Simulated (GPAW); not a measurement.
## LiHF2 (R-3m): the Li K absorption edge

What does one-electron theory with a core hole give for the Li K edge of LiHF2 (R-3m)?

Method: X-ray absorption from dipole matrix elements to empty bands, plane-wave PAW LDA, in GPAW 26.7.0.

### 1. The starting structure

The structure is trigonal, space group R-3m (No. 166). Conventional cell: a = 2.934 Å, b = 2.934 Å, c = 13.100 Å, α = 90.00°, β = 90.00°, γ = 120.00°. Nearest to F lie 1 H at 1.14 Å and 3 Li at 1.99 Å. Nearest to Li lie 6 F at 1.99 Å. H has 2 F at 1.14 Å nearest. Farther neighbours and most contacts between anions are not listed.

Coordinates:

```cif
data_structure
_symmetry_space_group_name_H-M 'R-3m:H'
_symmetry_Int_Tables_number 166
_cell_length_a 2.9340
_cell_length_b 2.9340
_cell_length_c 13.1001
_cell_angle_alpha 90.000
_cell_angle_beta 90.000
_cell_angle_gamma 120.000
_cell_volume 97.66
loop_
_atom_site_label
_atom_site_type_symbol
_atom_site_symmetry_multiplicity
_atom_site_Wyckoff_symbol
_atom_site_fract_x
_atom_site_fract_y
_atom_site_fract_z
_atom_site_occupancy
F1 F 6 c 0.66667 0.33333 0.92003 1
Li1 Li 3 a 0.00000 0.00000 0.00000 1
H1 H 3 b 0.66667 0.33333 0.83333 1
```

### 2. The field without a hole

A plain self-consistent run shows whether there is a gap, which decides the set-up of the core-hole run.

File scf.py:

```python
import numpy as np
from ase import Atoms
from ase.parallel import parprint, paropen
from gpaw import GPAW, PW, FermiDirac, Mixer, MixerDif, setup_paths
from gpaw.test import gen
setup_paths.insert(0, '.')
gen('Li', name='nch1s', xcname='LDA', corehole=(1, 0, 0), write_xml=True)
from gpaw.mpi import world
world.barrier()

atoms = Atoms('F2LiH',
    cell=[[1.46698359, 0.84696337, 4.36668872],
     [-1.46698359, 0.84696337, 4.36668872],
     [0, -1.69392674, 4.36668872]],
    scaled_positions=[[0.58669812, 0.58669812, 0.58669812],
     [0.41330188, 0.41330188, 0.41330188],
     [0, 0, 0],
     [0.5, 0.5, 0.5]],
    pbc=True)
atoms.calc = calc = GPAW(legacy_gpaw=True, mode=PW(500), xc='LDA', setups={2: 'nch1s'},
    kpts={'size': (10, 10, 10), 'gamma': True}, occupations=FermiDirac(0.05),
    charge=0, mixer=Mixer(0.1, 5, 50), maxiter=150,
    convergence={'density': 0.0001}, txt='scf.txt')
energy = atoms.get_potential_energy() + calc.get_reference_energy()
ef = calc.get_fermi_level()
out = dict(energy=energy, fermi=ef, forces=atoms.get_forces().tolist())
parprint(f'all-electron energy {energy:.4f} eV, Fermi level {ef:.4f} eV')
ev = np.array([[calc.get_eigenvalues(k, s) for k in range(len(calc.get_ibz_k_points()))] for s in range(calc.get_number_of_spins())])
out['homo'], out['lumo'], out['counts'] = ev[ev < ef].max(), ev[ev > ef].min(), sorted(set((ev < ef).sum((0, 2)).tolist()))
out['filled'] = (ev[:, 0] < ef).sum(1).tolist()
import json
with paropen('out.json', 'w') as f:
    json.dump(out, f)
```

On the command line:

```sh
$ OMP_NUM_THREADS=1 mpirun -n 4 gpaw python scf.py
```

Numbers of over 12 decimals in the logs are rounded to 6 here.

Log:

```text
Input parameters:
  convergence: {density: 0.0001}
  kpts: {gamma: True,
         size: (10, 10, 10)}
  maxiter: 150
  mixer: {backend: pulay,
          beta: 0.1,
          method: separate,
          nmaxold: 5,
          weight: 50}
  mode: {ecut: 500.0,
         name: pw}
  occupations: {fixmagmom: False,
                name: fermi-dirac,
                width: 0.05}
  setups: {2: nch1s}

Initialize ...

[... PAW data sets ...]

Reference energy: -5609.655347  # eV

Spin-paired calculation

[... convergence settings ...]
Symmetries present (total): 12
  [... symmetry matrices ...]

1000 k-points: 10 x 10 x 10 Monkhorst-Pack grid + [1/20,1/20,1/20]
116 k-points in the irreducible part of the Brillouin zone
       k-points in crystal coordinates                weights
   0:     0.00000000    0.00000000    0.00000000          1/1000
   1:     0.10000000    0.00000000   -0.10000000          6/1000
   2:     0.10000000    0.00000000    0.00000000          6/1000
   3:     0.10000000    0.10000000   -0.10000000          6/1000
   4:     0.10000000    0.10000000    0.00000000          6/1000
   5:     0.10000000    0.10000000    0.10000000          2/1000
   6:     0.20000000   -0.10000000   -0.10000000          6/1000
   7:     0.20000000    0.00000000   -0.20000000          6/1000
   8:     0.20000000    0.00000000   -0.10000000         12/1000
   9:     0.20000000    0.00000000    0.00000000          6/1000
          ...
 115:     0.50000000    0.50000000    0.50000000          1/1000

Wave functions: Plane wave expansion
  Cutoff energy: 500.000 eV
  Number of coefficients (min, max): 814, 861
  Pulay-stress correction: 0.000000 eV/Ang^3 (de/decut=0.000000)
  Using FFTW library
  Wavefunction extrapolation:
    Improved wavefunction reuse through dual PAW basis

Occupation numbers: Fermi-Dirac:
  width: 0.0500  # eV

Eigensolver
   Davidson(niter=2)

Densities:
  Coarse grid: 25*25*25 grid
  Fine grid: 50*50*50 grid
  Total Charge: 0.000000

Density mixing:
  Method: separate
  Backend: pulay
  Linear mixing parameter: 0.1
  old densities: 5
  Width of damping distribution: 1.1
  Damping of long wavelength oscillations: 50

[... Hamiltonian set-up ...]
Number of atoms: 4
Number of atomic orbitals: 13
Number of bands in calculation: 13
Number of valence electrons: 16
Bands to converge: occupied

... initialized

Initializing position-dependent things.

Density initialized from atomic densities
Creating initial wave functions:
  13 bands from LCAO basis set

       F

       H
       F

       Li

Atomic positions and initial magnetic moments

Positions:
   0 F      0.000000    0.000000    7.685784    ( 0.0000,  0.0000,  0.0000)
   1 F     -0.000000   -0.000000    5.414282    ( 0.0000,  0.0000,  0.0000)
   2 Li     0.000000    0.000000    0.000000    ( 0.0000,  0.0000,  0.0000)
   3 H      0.000000    0.000000    6.550033    ( 0.0000,  0.0000,  0.0000)

Unit cell:
           periodic     x           y           z      points  spacing
  1. axis:    yes    1.466984    0.846963    4.366689    25     0.0998
  2. axis:    yes   -1.466984    0.846963    4.366689    25     0.0998
  3. axis:    yes    0.000000   -1.693927    4.366689    25     0.0998

  Lengths:   4.683733   4.683733   4.683733
  Angles:   36.505354  36.505354  36.505354

Effective grid spacing dv^(1/3) = 0.1277

iter:   1   -20.249422
iter:   2   -19.934023   -1.69  -1.12
iter:   3   -19.520243   -1.18  -1.20
iter:   4   -19.508720   -2.41  -1.47
iter:   5   -19.498387   -2.46  -1.87
iter:   6   -19.495992   -3.50  -2.37
iter:   7   -19.495592c  -4.67  -2.72
iter:   8   -19.495619c  -4.10  -2.99
iter:   9   -19.495492c  -4.58  -3.16
iter:  10   -19.495492c  -6.85  -4.48c
iter:  11   -19.495492c  -7.01  -4.54c
iter:  12   -19.495492c  -7.77c -4.47c

Converged after 12 iterations.

Dipole moment: (0.000000, -0.000000, 0.000000) |e|*Ang

Energy contributions relative to reference atoms: (reference = -5609.655347)

Kinetic:        +21.368975
Potential:      -22.054315
External:        +0.000000
XC:             -19.260877
Entropy (-ST):   -0.000000
Local:           +0.450725
SIC:             +0.000000
--------------------------
Free energy:    -19.495492
Extrapolated:   -19.495492

Showing only first 2 kpts
 Kpt  Band  Eigenvalues  Occupancy
  0     6     -2.65381    2.00000
  0     7     -2.65381    2.00000
  0     8      5.62447    0.00000
  0     9     10.31853    0.00000

  1     6     -2.75116    2.00000
  1     7     -2.68593    2.00000
  1     8      6.48126    0.00000
  1     9     11.28480    0.00000

Fermi level: 0.60158

Gap: 8.057 eV
Transition (v -> c):
  (s=0, k=115, n=7, [0.50, 0.50, 0.50]) -> (s=0, k=0, n=8, [0.00, 0.00, 0.00])
Direct/indirect transitions are different
Direct gap: 8.278 eV
Transition at: (s=0, k=0, n=7, [0.00, 0.00, 0.00])

Forces in eV/Ang:
  0 F    -0.00000    0.00000    0.24371
  1 F    -0.00000    0.00000   -0.24371
  2 Li   -0.00000   -0.00000    0.00000
  3 H     0.00000    0.00000   -0.00000
Scalar-relativistic atomic LDA calculation for Li (Lithium, Z=3)
Core hole in 1s state (1s occupation: 2.0)
300 radial gridpoints.
|------------------------------------------------|
|------------------------------------------------|
[... the atom generator's iteration count ...]

Energy contributions:
-------------------------
Kinetic:       +7.239206
XC:            -1.652020
Potential:    -12.922674
-------------------------
Total:         -7.335488

state      eigenvalue         ekin         rmax
-----------------------------------------------
1s^2.0 :    -1.878344     3.502985        0.365
2s^1.0 :    -0.105610     0.233235        3.124
2p^0.0 :    -0.041382     0.137004        3.898
-----------------------------------------------
(units: Bohr and Hartree)

Generating PAW setup
Kinetic energy of the core from tauc = 7.006868
Cutoffs:
rc(s)=2.000
rc(p)=2.000
rc(d)=2.000
rc(vbar)=1.800
rc(comp)=2.000
rc(nct)=2.000

Kinetic energy of the core states: 7.005971
Charge: 0.0
Core electrons: 2.0
Valence electrons: 1.0
Pseudo-core charge: 0.168869
Shape function alpha=2.500
Pseudo-electron charge 1.164086
state    eigenvalue         norm
--------------------------------
2s(1) :    -0.105610     0.995217
*s    :     0.894390
2p(0) :    -0.041382     0.995581
*p    :     0.958618
*d    :     0.000000
--------------------------------

Diagonalizing with gridspacing h=0.050

state   all-electron     PAW
-------------------------------
2s:      -0.105610    -0.105589
2p:      -0.041382    -0.041286
*d:                    0.026692
*f:                    0.061621
-------------------------------
all-electron energy -5629.1508 eV, Fermi level 0.6016 eV
```

It took 14 s on 4 MPI ranks of Arm Neoverse V1, shared host; peak memory 0.19 GiB; 54 s of CPU time.

The mesh shows a gap of 8.06 eV, so the hole is first treated in a charged cell, without the excited electron.

### 3. Spectrum without a core hole, Li atom 3

Without a hole the spectrum is the empty density of states of the right symmetry on the absorber, weighted by matrix elements. It needs only the small cell and serves as the baseline. The data set with a hole of occupation 0 only carries the core orbital.

The absorber has 6 F at 1.99 Å (octahedral, site symmetry -3m).

File xas.py:

```python
import numpy as np
from ase import Atoms
from ase.parallel import parprint, paropen
from gpaw import GPAW, PW, FermiDirac, Mixer, MixerDif, setup_paths
from gpaw.test import gen
setup_paths.insert(0, '.')
gen('Li', name='nch1s', xcname='LDA', corehole=(1, 0, 0), write_xml=True)
from gpaw.mpi import world
world.barrier()

atoms = Atoms('F2LiH',
    cell=[[1.46698359, 0.84696337, 4.36668872],
     [-1.46698359, 0.84696337, 4.36668872],
     [0, -1.69392674, 4.36668872]],
    scaled_positions=[[0.58669812, 0.58669812, 0.58669812],
     [0.41330188, 0.41330188, 0.41330188],
     [0, 0, 0],
     [0.5, 0.5, 0.5]],
    pbc=True)
atoms.calc = calc = GPAW(legacy_gpaw=True, mode=PW(500), xc='LDA', setups={2: 'nch1s'},
    kpts={'size': (10, 10, 10), 'gamma': True}, occupations=FermiDirac(0.02),
    charge=0, mixer=Mixer(0.1, 5, 50), maxiter=150,
    convergence={'density': 0.0001}, txt='scf.txt')
energy = atoms.get_potential_energy() + calc.get_reference_energy()
ef = calc.get_fermi_level()
out = dict(energy=energy, fermi=ef, forces=atoms.get_forces().tolist())
parprint(f'all-electron energy {energy:.4f} eV, Fermi level {ef:.4f} eV')
ev = np.array([[calc.get_eigenvalues(k, s) for k in range(len(calc.get_ibz_k_points()))] for s in range(calc.get_number_of_spins())])
out['homo'], out['lumo'], out['counts'] = ev[ev < ef].max(), ev[ev > ef].min(), sorted(set((ev < ef).sum((0, 2)).tolist()))
out['filled'] = (ev[:, 0] < ef).sum(1).tolist()

from ase.units import Ha
from gpaw.xas import dipole_matrix_elements
nb = int(calc.get_number_of_electrons() / 2) + 23
top = nb
nscf = calc.fixed_density(kpts={'size': (9, 9, 9), 'gamma': True},
    convergence={'eigenstates': 1.0}, txt='nscf.txt')
nscf.diagonalize_full_hamiltonian(nbands=nb)
cell = atoms.cell.array
ops = [cell.T @ U.T @ np.linalg.inv(cell.T) for U in nscf.wfs.kd.symmetry.op_scc]
filled = [8]  # bands filled in the ground state, by spin
E = np.arange(-25, 34, 0.1)
fwhm = np.interp(E, [4, 25], [0.9, 3.5])
Y, X, zero, highest = 0, 0, 1e9, 1e9
for spin in range(nscf.get_number_of_spins()):
    wfs = nscf.wfs
    A = dipole_matrix_elements(wfs.setups[2])
    eps = np.zeros((wfs.kd.nibzkpts, nb))
    d = np.zeros((3, A.shape[1], wfs.kd.nibzkpts, nb), complex)
    for kpt in wfs.kpt_u:
        if kpt.s == spin and 2 in kpt.P_ani:
            eps[kpt.k] = kpt.eps_n * Ha
            d[:, :, kpt.k] = (kpt.weight * wfs.nspins / 2) ** 0.5 * np.inner(A, kpt.P_ani[2])
    world.sum(eps)
    world.sum(d)
    T = np.einsum('amkn,bmkn->abkn', d, d.conj()).real
    T = sum(np.einsum('ai,ijkn,bj->abkn', R, T, R) for R in ops) / len(ops)
    empty = np.ones_like(eps, bool) & (np.arange(nb) >= filled[spin])
    zero, highest = min(zero, eps[empty].min()), min(highest, eps[:, top - 1].min())
    lines = [(eps, T, empty)] if spin == 0 else lines + [(eps, T, empty)]
for eps, T, empty in lines:
    f = np.einsum('aakn->akn', T).reshape(3, -1)
    x = eps.ravel() - zero
    w = np.interp(x, E, fwhm) / 2.35482
    g = np.exp(-0.5 * ((E[:, None] - x) / w) ** 2) / (w * (2 * np.pi) ** 0.5)
    Y = Y + (f * empty.ravel()) @ g.T
    X = X + (f * ~empty.ravel()) @ g.T
out.update(E=E.round(2).tolist(), xas=Y.tolist(), xes=X.tolist(), zero=zero, valid=highest - zero, nk=len(eps), nb=nb)
for i in range(0, len(E), 10):
    parprint(f'{E[i]:7.2f}', *(f'{v:10.3e}' for v in Y[:, i]))
import json
with paropen('out.json', 'w') as f:
    json.dump(out, f)
```

On the command line:

```sh
$ OMP_NUM_THREADS=1 mpirun -n 4 gpaw python xas.py
```

Log:

```text
Input parameters:
  convergence: {density: 0.0001}
  kpts: {gamma: True,
         size: (10, 10, 10)}
  maxiter: 150
  mixer: {backend: pulay,
          beta: 0.1,
          method: separate,
          nmaxold: 5,
          weight: 50}
  mode: {ecut: 500.0,
         name: pw}
  occupations: {fixmagmom: False,
                name: fermi-dirac,
                width: 0.02}
  setups: {2: nch1s}

Initialize ...

[...]
*p    :     0.958618
*d    :     0.000000
--------------------------------

Diagonalizing with gridspacing h=0.050

state   all-electron     PAW
-------------------------------
2s:      -0.105610    -0.105589
2p:      -0.041382    -0.041286
*d:                    0.026692
*f:                    0.061621
-------------------------------
all-electron energy -5629.1508 eV, Fermi level 0.6016 eV
[...]
32.00  9.201e-04  9.201e-04  1.140e-03
  33.00  8.969e-04  8.969e-04  9.796e-04
[key lines of the parts left out:]
Converged after 12 iterations.
Dipole moment: (0.000000, -0.000000, 0.000000) |e|*Ang
Free energy:    -19.495492
Fermi level: 0.60158
```

The job ended after 59 s (4 MPI ranks; peak memory 0.28 GiB; 3.9 min of CPU time).

The Li K spectrum, Li atom 3, no core hole (energy from the lowest empty level; intensity scaled to a mean of 1 over the first 20 eV; polarised curves are means over the symmetry-equivalent atoms):

```tsv
E (eV)	isotropic	ε ⊥ c	ε ∥ c
-2.00	0.00	0.00	0.00
-1.25	0.00	0.00	0.00
-0.50	0.00	0.00	0.00
0.25	0.02	0.01	0.03
1.00	0.08	0.04	0.16
1.75	0.13	0.09	0.21
2.50	0.19	0.19	0.21
3.25	0.33	0.38	0.24
4.00	0.42	0.45	0.36
4.75	0.62	0.53	0.80
5.50	1.03	0.96	1.16
6.25	1.10	1.08	1.12
7.00	0.96	0.84	1.19
7.75	1.48	1.15	2.12
8.50	1.40	1.12	1.96
9.25	1.14	0.99	1.44
10.00	1.95	1.87	2.10
10.75	3.58	3.89	2.97
11.50	4.11	4.88	2.57
12.25	2.57	3.14	1.43
13.00	1.09	1.24	0.80
13.75	0.65	0.67	0.61
14.50	0.56	0.58	0.52
15.25	0.49	0.49	0.48
16.00	0.42	0.41	0.45
16.75	0.40	0.37	0.44
17.50	0.41	0.37	0.49
18.25	0.46	0.39	0.60
19.00	0.52	0.42	0.73
19.75	0.56	0.44	0.81
20.50	0.56	0.43	0.81
21.25	0.53	0.42	0.76
22.00	0.49	0.39	0.69
22.75	0.47	0.37	0.65
23.50	0.46	0.36	0.64
24.25	0.46	0.38	0.63
25.00	0.47	0.42	0.59
25.75	0.49	0.47	0.52
26.50	0.51	0.54	0.45
27.25	0.51	0.58	0.39
28.00	0.50	0.58	0.35
28.75	0.46	0.52	0.33
29.50	0.39	0.43	0.31
30.25	0.33	0.34	0.30
31.00	0.27	0.26	0.29
31.75	0.24	0.22	0.27
```

Main maxima below 24 eV (height): 5.9 eV (1.18), 8.0 eV (1.56), 11.3 eV (4.21) and 20.1 eV (0.57). A K edge sees empty p states on the absorber.

The same matrix elements for filled bands give the Li K emission of Li atom 3 (ground-state approximation; energy from the lowest empty level, largest value 1):

```tsv
E (eV)	emission
-24.00	0.00
-23.25	0.00
-22.50	0.00
-21.75	0.00
-21.00	0.00
-20.25	0.00
-19.50	0.00
-18.75	0.00
-18.00	0.00
-17.25	0.00
-16.50	0.00
-15.75	0.00
-15.00	0.00
-14.25	0.02
-13.50	0.23
-12.75	0.18
-12.00	0.01
-11.25	0.04
-10.50	0.43
-9.75	0.80
-9.00	0.96
-8.25	0.35
-7.50	0.02
-6.75	0.00
-6.00	0.00
-5.25	0.00
-4.50	0.00
-3.75	0.00
-3.00	0.00
-2.25	0.00
-1.50	0.00
-0.75	0.00
0.00	0.00
0.75	0.00
1.50	0.00
2.25	0.00
3.00	0.00
```

Emission maxima: -13.2 eV (0.29) and -9.2 eV (1.00).

### 4. Reference energy of the supercell

The photon energy needs a difference of total energies, so the cell and mesh of the coming hole run are first run without a hole.

File scf.py:

```python
import numpy as np
from ase import Atoms
from ase.parallel import parprint, paropen
from gpaw import GPAW, PW, FermiDirac, Mixer, MixerDif, setup_paths
from gpaw.test import gen
setup_paths.insert(0, '.')
gen('Li', name='nch1s', xcname='LDA', corehole=(1, 0, 0), write_xml=True)
from gpaw.mpi import world
world.barrier()

atoms = Atoms('F14Li7H7',
    cell=[[4.40095076, -0.84696337, -4.36668872],
     [-2.93396717, -3.38785348, -4.36668872],
     [-1.46698359, 4.23481685, -4.36668872]],
    scaled_positions=[[0.41330188, 0.41330188, 0.41330188],
     [0.55615902, 0.98473045, 0.69901617],
     [0.98473045, 0.69901617, 0.55615902],
     [0.69901617, 0.55615902, 0.98473045],
     [0.12758759, 0.27044474, 0.84187331],
     [0.84187331, 0.12758759, 0.27044474],
     [0.27044474, 0.84187331, 0.12758759],
     [0.58669812, 0.58669812, 0.58669812],
     [0.72955526, 0.15812669, 0.87241241],
     [0.15812669, 0.87241241, 0.72955526],
     [0.87241241, 0.72955526, 0.15812669],
     [0.30098383, 0.44384098, 0.01526955],
     [0.01526955, 0.30098383, 0.44384098],
     [0.44384098, 0.01526955, 0.30098383],
     [0, 0, 0],
     [0.14285714, 0.57142857, 0.28571429],
     [0.57142857, 0.28571429, 0.14285714],
     [0.28571429, 0.14285714, 0.57142857],
     [0.71428571, 0.85714286, 0.42857143],
     [0.42857143, 0.71428571, 0.85714286],
     [0.85714286, 0.42857143, 0.71428571],
     [0.5, 0.5, 0.5],
     [0.64285714, 0.07142857, 0.78571429],
     [0.07142857, 0.78571429, 0.64285714],
     [0.78571429, 0.64285714, 0.07142857],
     [0.21428571, 0.35714286, 0.92857143],
     [0.92857143, 0.21428571, 0.35714286],
     [0.35714286, 0.92857143, 0.21428571]],
    pbc=True)
atoms.calc = calc = GPAW(legacy_gpaw=True, mode=PW(500), xc='LDA', setups={14: 'nch1s'},
    kpts={'size': (3, 3, 3), 'gamma': True}, occupations=FermiDirac(0.02),
    charge=0, mixer=Mixer(0.1, 5, 50), maxiter=150,
    convergence={'density': 0.0001}, txt='scf.txt')
energy = atoms.get_potential_energy() + calc.get_reference_energy()
ef = calc.get_fermi_level()
out = dict(energy=energy, fermi=ef, forces=atoms.get_forces().tolist())
parprint(f'all-electron energy {energy:.4f} eV, Fermi level {ef:.4f} eV')
ev = np.array([[calc.get_eigenvalues(k, s) for k in range(len(calc.get_ibz_k_points()))] for s in range(calc.get_number_of_spins())])
out['homo'], out['lumo'], out['counts'] = ev[ev < ef].max(), ev[ev > ef].min(), sorted(set((ev < ef).sum((0, 2)).tolist()))
out['filled'] = (ev[:, 0] < ef).sum(1).tolist()
import json
with paropen('out.json', 'w') as f:
    json.dump(out, f)
```

On the command line:

```sh
$ OMP_NUM_THREADS=1 mpirun -n 4 gpaw python scf.py
```

Log:

```text
Input parameters:
  convergence: {density: 0.0001}
  kpts: {gamma: True,
         size: (3, 3, 3)}
  maxiter: 150
  mixer: {backend: pulay,
          beta: 0.1,
          method: separate,
          nmaxold: 5,
          weight: 50}
  mode: {ecut: 500.0,
         name: pw}
  occupations: {fixmagmom: False,
                name: fermi-dirac,
                width: 0.02}
  setups: {14: nch1s}

Initialize ...

[...]
--------------------------------
2s(1) :    -0.105610     0.995217
*s    :     0.894390
2p(0) :    -0.041382     0.995581
*p    :     0.958618
*d    :     0.000000
--------------------------------

Diagonalizing with gridspacing h=0.050

state   all-electron     PAW
-------------------------------
2s:      -0.105610    -0.105589
2p:      -0.041382    -0.041286
*d:                    0.026692
*f:                    0.061621
-------------------------------
all-electron energy -39403.6010 eV, Fermi level 0.5862 eV
[key lines of the parts left out:]
Converged after 12 iterations.
Dipole moment: (0.000000, -0.000000, 0.000000) |e|*Ang
Free energy:   -136.013643
Fermi level: 0.58619
```

The job ended after 54 s (4 MPI ranks; peak memory 0.37 GiB).

Reference energy: -39403.601 eV with the cores included.

(Part 1 of 3 ends here.)

[Banner, clock and machine lines of the logs are left out without a mark of their own.]

[Logs are printed without paths, hosts, clocks, repeated set-up lines and the standing remarks that a program may print on its own settings, such as how far it seeks lower states.]

[Hosts, paths, dates, database ids (printed as entryN), source tags and the programs' standing remarks are cut or masked in the printed files.]

[Lists of maxima count a maximum above −3 eV only where it reaches 4 % of the highest in the window and stands out from its surroundings by 2 % of it (1.5 % where it reaches 55 %); shoulders and weaker maxima are passed over, and of the rest the first, up to two pre-edge ones and the few strongest are named.]
